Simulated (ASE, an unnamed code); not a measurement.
**Σ3 (111)[11-2] symmetric tilt boundary in Na2S (72 atoms): cost and accuracy of settings**

One fixed geometry of Σ3 (111)[11-2] symmetric tilt boundary in Na2S (72 atoms) is solved on a ladder of settings. A setting counts as converged where the r.m.s. difference of forces stays under 1 % of the r.m.s. force.

Program: the unnamed code. Level of theory: Kohn-Sham DFT, PBE, PAW (set soft_2), plane waves. Results are calculated unless marked as measured.

This is a report of a sequence of runs, with most program output left out.

## 1. Set-up

The cell holds 72 atoms: 24 S and 48 Na. Its edges and angles: a = 8.010 Å, b = 9.249 Å, c = 22.675 Å, α = 90.0°, β = 90.0°, γ = 90.0°. It derives from Na2S (fluorite-type). Antifluorite-type Na2S (a = 6.54 Å); two grains mirrored in (111), tilt axis [11-2]; 1 x 2 boundary periods, 1 lattice periods a grain, two boundaries a cell, upper grain shifted by [0.404, 0] of the boundary cell and opened by 0.01 Å, no atom removed; not relaxed, displaced by a Gaussian of 0.02 Å. Regions: lower grain, 36 atoms (12 S and 24 Na); upper grain, 36 atoms (12 S and 24 Na).

Limits known from the start: The host structure and its lattice constant were typed by rule, without a check against the phase diagram.

## 2. Plane-wave single point

This run is the reference for what follows, at a cutoff of 420 eV.

The input, input.yaml:

```yaml
crystal:
  lattice:
    - [8.00983, 0.0, 0.0]
    - [0.0, 9.24896, 0.0]
    - [0.0, 0.0, 22.67522]
  atoms:
    - { symbol: S, position: [0.4975, 0.24894, 0.00047] }
    - { symbol: Na, position: [0.50354, 0.25095, 0.12396] }
    - { symbol: Na, position: [0.50087, 0.24768, 0.37332] }
    - { symbol: S, position: [0.83594, 0.25278, 0.1661] }
    - { symbol: Na, position: [0.83698, 0.24956, 0.29171] }
    - { symbol: Na, position: [0.83316, 0.24766, 0.04164] }
    - { symbol: S, position: [0.99953, 0.00242, 0.00013] }
    - { symbol: Na, position: [0.99678, 0.00404, 0.12325] }
[... 60 atom lines left out ...]
    - { symbol: Na, position: [0.57142, 0.24771, 0.79022] }
    - { symbol: S, position: [0.56702, 0.74871, 0.6668] }
    - { symbol: Na, position: [0.57343, 0.75018, 0.54001] }
    - { symbol: Na, position: [0.57263, 0.74814, 0.79243] }
kpoints:
  mp_grid: { grid: [2, 2, 1] }
hamiltonian:
  xc: pbe
scf:
  occupations: { method: gaussian, width: 0.025 }
output:
  forces: true
  stress: true
  populations: true
  dos:
    method: { smearing: { sigma: 0.1 } }
    de: 0.1
    projected:
      site_lists:
        Na: [Na]
        S: [S]
        lower_grain: [0, 1, 2, 3, 4, 5, 6, 7, 8, 9, 10, 11, 12, 13, 14, 15, 16, 17, 18, 19, 20, 21, 22, 23, 24, 25, 26, 27, 28, 29, 30, 31, 32, 33, 34, 35]
        upper_grain: [36, 37, 38, 39, 40, 41, 42, 43, 44, 45, 46, 47, 48, 49, 50, 51, 52, 53, 54, 55, 56, 57, 58, 59, 60, 61, 62, 63, 64, 65, 66, 67, 68, 69, 70, 71]
  eigenvalues: true
  write_density: true
  write_potential: true
  volumetric_format: npy
  elf: true
```

On the command line:

```console
dft run input.yaml --threads 4 --pin off --max-ram 8192MiB --backend cpu --events-out ev --progress --plain --runs-dir out
```

Elapsed: 86 s, on 4 threads of AMD EPYC 7R43, shared host; peak memory 5.9 GiB.

The program notes that it cut back its work space to fit the memory limit.

Read from the output:

- free energy: -93069.6408 eV
- free energy per atom: -1292.6339 eV/atom
- SCF cycles: 8
- pressure: 1.113 GPa
- r.m.s. force component: 0.5886 eV/Å
- longest force: 2.999 eV/Å
- Fermi energy: 3.277 eV
- gap (highest filled to lowest empty level): 2.265 eV
- spilling of the projection: 0.003692

The r.m.s. force component of 0.59 eV/Å and the pressure of 1.1 GPa set the scale for the differences below.

## 3. RPW86 exchange with PBE correlation+rVV10

The model changes to rPW86 exchange with PBE correlation+rVV10: the semilocal functional is swapped along with the treatment of dispersion, so the differences belong to both.

This step: Kohn-Sham DFT, rPW86 exchange with PBE correlation+rVV10, PAW (set soft_2), plane waves (unnamed code).

input.yaml: that of step 2 with these lines changed.

```diff
@@ -10,3 +10,4 @@
 hamiltonian:
-  xc: pbe
+  xc: { exchange: rpw86, correlation: pbe }
+  dispersion: rvv10
 scf:
@@ -16,5 +17,5 @@
   stress: true
-  populations: true
+  populations: intrinsic
   dos:
-    method: { smearing: { sigma: 0.1 } }
+    method: { smearing: { sigma: 0.15 } }
     de: 0.1
@@ -27,5 +28 @@
   eigenvalues: true
-  write_density: true
-  write_potential: true
-  volumetric_format: npy
-  elf: true
```

Run time: 96 s. Hardware: 4 threads; peak memory 6.4 GiB; 6 min of CPU time.

Keys that differ from the reference: hamiltonian.dispersion = "rvv10", hamiltonian.xc removed, hamiltonian.xc.correlation = "pbe" and hamiltonian.xc.exchange = "rpw86".

Forces differ from the reference by 8.0 meV/Å r.m.s., 1.4 % of their size; the pressure by -0.56 GPa and the gap by -0.19 eV.

## 4. Cutoff 200 eV

The basis is cut, and this run measures the price in accuracy. It goes from 420 to 200 eV.

This step: Kohn-Sham DFT, PBE, PAW (set soft_2), plane waves (unnamed code).

input.yaml: that of step 3 with these lines changed.

```diff
@@ -10,4 +10,3 @@
 hamiltonian:
-  xc: { exchange: rpw86, correlation: pbe }
-  dispersion: rvv10
+  xc: pbe
 scf:
@@ -17,3 +16,3 @@
   stress: true
-  populations: intrinsic
+  populations: true
   dos:
@@ -28 +27,3 @@
   eigenvalues: true
+basis:
+  ecutwfc: "200 eV"
```

Wall time 32 s (4 threads); peak memory 3.4 GiB; 1.9 min of CPU time.

The program notes that the cutoff lies under the one recommended for these potentials.

Forces differ from the reference by 9.6 meV/Å r.m.s., 1.6 % of their size, over a tolerance of 1 %; the energy by +2026 meV/atom, the pressure by -0.48 GPa and the gap by -0.021 eV. The setting is coarser than the default on purpose.

## 5. Γ point alone

Γ alone is the cheapest sampling; it is sound only if the cell is large enough.

input.yaml: that of step 4 with these lines changed.

```diff
@@ -8,3 +8,3 @@
 kpoints:
-  mp_grid: { grid: [2, 2, 1] }
+  mp_grid: { grid: [1, 1, 1] }
 hamiltonian:
@@ -18,3 +18,3 @@
   dos:
-    method: { smearing: { sigma: 0.15 } }
+    method: { smearing: { sigma: 0.1 } }
     de: 0.1
@@ -27,3 +27 @@
   eigenvalues: true
-basis:
-  ecutwfc: "200 eV"
```

Wall time 17 s (4 threads); peak memory 1.9 GiB.

Forces differ from the reference by 6.8 meV/Å r.m.s., 1.2 % of their size, over a tolerance of 1 %; the energy by +19 meV/atom, the pressure by +0.092 GPa and the gap by -0.015 eV. The setting is coarser than the default on purpose.

## 6. Cutoff 250 eV

The basis is cut, and this run measures the price in accuracy. It goes from 420 to 250 eV.

input.yaml: that of step 5 with these lines changed.

```diff
@@ -8,3 +8,3 @@
 kpoints:
-  mp_grid: { grid: [1, 1, 1] }
+  mp_grid: { grid: [2, 2, 1] }
 hamiltonian:
@@ -16,5 +16,5 @@
   stress: true
-  populations: true
+  populations: intrinsic
   dos:
-    method: { smearing: { sigma: 0.1 } }
+    method: { smearing: { sigma: 0.08 } }
     de: 0.1
@@ -27 +27,3 @@
   eigenvalues: true
+basis:
+  ecutwfc: "250 eV"
```

It took 39 s on 4 threads; peak memory 4.5 GiB.

Forces differ from the reference by 2.9 meV/Å r.m.s., 0.50 % of their size, within a tolerance of 1 %; the energy by +301 meV/atom and the pressure by -0.18 GPa. The setting is coarser than the default on purpose.

## 7. Support functions medium

The cell is solved in localised support functions. The level medium gives here a grid of 36×48×96 points and a radius of 4.27 Å.

This step: Kohn-Sham DFT, PBE, PAW (set soft_2), localised support functions (medium) (unnamed code).

input.yaml, the sections that differ from step 6:

```yaml
scf:
  occupations: { method: gaussian, width: 0.025 }
  eigensolver: { kind: { support_functions: { accuracy: medium } } }
  mixing: { beta: 0.2 }
  max_iter: 150
output:
  forces: true
  stress: true
  eigenvalues: true
# crystal, kpoints, hamiltonian: as in step 6
# basis: removed
```

The job ended after 3.5 min (4 threads; peak memory 2.5 GiB).

The program notes that the band table was not solved further than the SCF left it and it switched symmetry off.

Keys that differ from the reference: support_functions.accuracy = "medium", scf.max_iter = 150 and scf.mixing.beta = 0.2.

Forces differ from the reference by 1.6 meV/Å r.m.s., 0.26 % of their size, well within a tolerance of 1 %; the energy by -0.58 meV/atom. It took 3.5 min and 17 cycles; the reference's time can't be set against it, since the two runs asked for unlike analyses.

## 8. Accuracy high

The program's preset is set to high. The cutoff stays at 420 eV, so this doesn't test the plane-wave basis.

This step: Kohn-Sham DFT, PBE, PAW (set soft_2), plane waves (unnamed code).

input.yaml, the sections that differ from step 7:

```yaml
scf:
  occupations: { method: gaussian, width: 0.025 }
output:
  forces: true
  stress: true
  populations: true
  dos:
    method: { smearing: { sigma: 0.15 } }
    de: 0.1
    projected:
      site_lists:
        Na: [Na]
        S: [S]
        lower_grain: [0, 1, 2, 3, 4, 5, 6, 7, 8, 9, 10, 11, 12, 13, 14, 15, 16, 17, 18, 19, 20, 21, 22, 23, 24, 25, 26, 27, 28, 29, 30, 31, 32, 33, 34, 35]
        upper_grain: [36, 37, 38, 39, 40, 41, 42, 43, 44, 45, 46, 47, 48, 49, 50, 51, 52, 53, 54, 55, 56, 57, 58, 59, 60, 61, 62, 63, 64, 65, 66, 67, 68, 69, 70, 71]
  eigenvalues: true
accuracy: high
# crystal, kpoints, hamiltonian: as in step 7
```

Elapsed: 88 s, on 4 threads; peak memory 6 GiB; 5.7 min of CPU time.

Forces differ from the reference by 0.003 meV/Å r.m.s., 5.0e-4 % of their size.

## 9. Cost against change

Differences are against the plane-wave reference (Kohn-Sham DFT, PBE, PAW (set soft_2), plane waves), whose r.m.s. force component is 0.589 eV/Å. Energies are set beside the reference only for runs with its functional, potentials and electron count. The program adds a Pulay correction for the finite basis to its stress, so pressure follows the cutoff otherwise than in a code without one. Times are for 4 threads of AMD EPYC 7R43, shared host. The reference's time includes the DOS, ELF and grids, which some other runs skip.

| run | Δ force, r.m.s. (meV/Å) | share of r.m.s. force (%) | Δ energy (meV/atom) | Δ pressure (GPa) | Δ gap (eV) | cycles | time | host memory (GiB) |
| --- | --- | --- | --- | --- | --- | --- | --- | --- |
| reference | - | - | - | - | - | 8 | 86 s | 5.9 |
| rPW86 exchange with PBE correlation+rVV10 | 7.98 | 1.36 | - | -0.559 | -0.193 | 8 | 96 s | 6.4 |
| cutoff 200 eV | 9.60 | 1.63 | 2026 | -0.483 | -0.0205 | 9 | 32 s | 3.4 |
| Γ point alone | 6.78 | 1.15 | 18.8 | 0.0917 | -0.0153 | 7 | 17 s | 1.9 |
| cutoff 250 eV | 2.92 | 0.496 | 301 | -0.182 | 2.0e-4 | 8 | 39 s | 4.5 |
| support functions medium | 1.56 | 0.265 | -0.581 | 0 | 0 | 17 | 3.5 min | 2.5 |
| accuracy high | 0.003 | 5.0e-4 | 0 | 0 | 0 | 10 | 88 s | 6.0 |

## 10. What the reference run shows

With the settings judged, the reference run is read for its physics.

Length of the force by element:

| element | coordination | atoms | mean length of the force (eV/Å) | spread | least | most |
| --- | --- | --- | --- | --- | --- | --- |
| Na | all | 48 | 0.475 | 0.792 | 0.0338 | 3.00 |
| S | all | 24 | 0.774 | 0.902 | 0.0631 | 2.86 |

Löwdin charges by element (they lack the spilled electrons, 0.030 e an atom on average):

| element | coordination | atoms | mean charge (e) | spread | least | most |
| --- | --- | --- | --- | --- | --- | --- |
| Na | all | 48 | 0.631 | 0.0059 | 0.622 | 0.644 |
| S | all | 24 | -1.17 | 0.0023 | -1.18 | -1.17 |

By region:

| region | atoms | mean length of the force (eV/Å) |
| --- | --- | --- |
| lower grain | 36 | 0.576 |
| upper grain | 36 | 0.574 |

Density of states as counts of states in windows of 1 eV (from the Fermi level), total and the larger projections:

| from (eV) | to (eV) | total | S p | lower grain | upper grain | Na s | S s |
| --- | --- | --- | --- | --- | --- | --- | --- |
| -18 | -12 | 0.0 | 0.0 | 0.0 | 0.0 | 0.0 | 0.0 |
| -12 | -11 | 38.7 | 0.0 | 20.6 | 18.0 | 4.5 | 33.9 |
| -11 | -10 | 9.4 | 0.0 | 3.4 | 6.0 | 0.6 | 8.7 |
| -10 | -4 | 0.0 | 0.0 | 0.0 | 0.0 | 0.0 | 0.0 |
| -4 | -3 | 0.2 | 0.1 | 0.1 | 0.0 | 0.0 | 0.0 |
| -3 | -2 | 55.6 | 43.6 | 28.4 | 26.8 | 10.8 | 0.6 |
| -2 | -1 | 88.2 | 84.4 | 42.4 | 44.2 | 1.8 | 0.1 |
| -1 | 1 | 0.0 | 0.0 | 0.0 | 0.0 | 0.0 | 0.0 |
| 1 | 2 | 1.1 | 0.1 | 0.6 | 0.5 | 0.7 | 0.3 |
| 2 | 3 | 13.0 | 2.0 | 5.3 | 5.1 | 7.0 | 1.4 |
| 3 | 4 | 30.4 | 3.1 | 9.0 | 9.1 | 13.5 | 1.5 |
| 4 | 5 | 25.2 | 1.6 | 6.8 | 6.6 | 11.2 | 0.5 |

Between -26 and -18 eV lie 288 more states.

The stored curve holds about 480 of the 576 electrons; the rest, give or take the few that broadening carries across the Fermi level, lie in deeper levels below its range.

The levels nearest the highest filled one (over half full), pooled over k-points and spins:

| level less the highest filled one (eV) | occupation |
| --- | --- |
| -0.0442 | 2 |
| -0.0424 | 2 |
| -0.0377 | 2 |
| -0.0268 | 2 |
| -0.0041 | 2 |
| 0 | 2 |
| 2.26 | 0 |
| 2.91 | 0 |
| 3.18 | 0 |
| 3.35 | 0 |
| 3.36 | 0 |
| 3.46 | 0 |

Planar average of the electrostatic potential energy along the normal, with the Fermi level as zero, after a running mean with a triangular window 4 Å wide at its base:

| height (Å) | potential energy (eV) |
| --- | --- |
| 0.0 | -2.22 |
| 0.7 | -1.75 |
| 1.3 | -1.07 |
| 2.0 | -0.71 |
| 2.6 | -1.10 |
| 3.3 | -1.87 |
| 3.8 | -2.11 |
| 4.5 | -1.65 |
| 5.1 | -1.05 |
| 5.8 | -0.84 |
| 6.4 | -1.33 |
| 7.1 | -2.14 |
| 7.8 | -2.28 |
| 8.4 | -1.79 |
| 9.1 | -1.01 |
| 9.6 | -0.89 |
| 10.3 | -1.51 |
| 10.9 | -2.05 |
| 11.6 | -2.08 |
| 12.2 | -1.51 |
| 12.9 | -0.71 |
| 13.5 | -0.64 |
| 14.2 | -1.33 |
| 14.7 | -1.92 |
| 15.4 | -1.97 |
| 16.2 | -1.31 |
| 16.7 | -0.81 |
| 17.4 | -0.96 |
| 18.0 | -1.59 |
| 18.7 | -2.20 |
| 19.3 | -2.10 |
| 20.0 | -1.41 |
| 20.5 | -0.91 |
| 21.3 | -1.08 |
| 21.8 | -1.70 |
| 22.5 | -2.21 |

Electrostatic potential energy in the ca plane at fractional y = 0.000, with atoms of S and Na within 0.2 Å of it. With pseudopotentials it is smooth inside the atoms' cores, unlike the true potential.

Values in eV, 12 rows by 16 columns, each cell a mean:
```
-22   4 -22 -15   5   6   6   2 -30  -4   5   4   1   5   5   0
  2   6   2   3   5   6   7   6   2   4   5   6   6   6   7   4
  4   6   6   5  -1   2   6  -5   3   4  -1   4   7   7   6 -10
  4   6   6   4 -33 -17   1 -29 -11   1 -42  -3   6   7   6 -10
  6   7   7   5 -23 -11   2 -28  -9   2 -34  -1   7   6   6   3
  6   6   7   6   3   4   5   1   5   6   1  -5   5   4   1   5
  1   0   6  -3   0   5  -1   3   7   7  -3 -29  -4  -4 -36   2
-24 -27   4 -25 -19   4 -37 -13   6   7  -2 -29  -3  -4 -37   2
-16 -18   4 -22 -15   4 -27  -8   6   7   6  -1   5   4   1   6
  4   3   6   2   4   6   2   4   5   6   7   5   1   5   4  -2
 -3   6   0   2   6   6   6   4  -3   2   5  -3 -37   2 -11 -28
-24   4 -29 -20   5   6   6   1 -42  -8   5  -3 -39   2 -10 -28
```
Columns run along c (16.0 Å, from fractional 0.00 to 0.71 of the cell; values clipped at the 3rd and 97th percentile), rows up along a (8.0 Å). Atoms in or near the plane, at fractional coordinates: Na at (0.12, 0.00), Na at (0.37, 0.00), S at (0.17, 0.33), Na at (0.29, 0.33), Na at (0.04, 0.33), S at (0.33, 0.66), Na at (0.46, 0.66), Na at (0.21, 0.67), S at (0.50, 0.41), Na at (0.63, 0.40), S at (0.67, 0.07), Na at (0.54, 0.07).

(Continued in part 2 of 2.)

[Logs are printed without paths, hosts, clocks, repeated set-up lines and the standing remarks that a program may print on its own settings, such as how far it seeks lower states.]

[Hosts, paths, dates, database ids (printed as entryN), source tags and the programs' standing remarks are cut or masked in the printed files.]
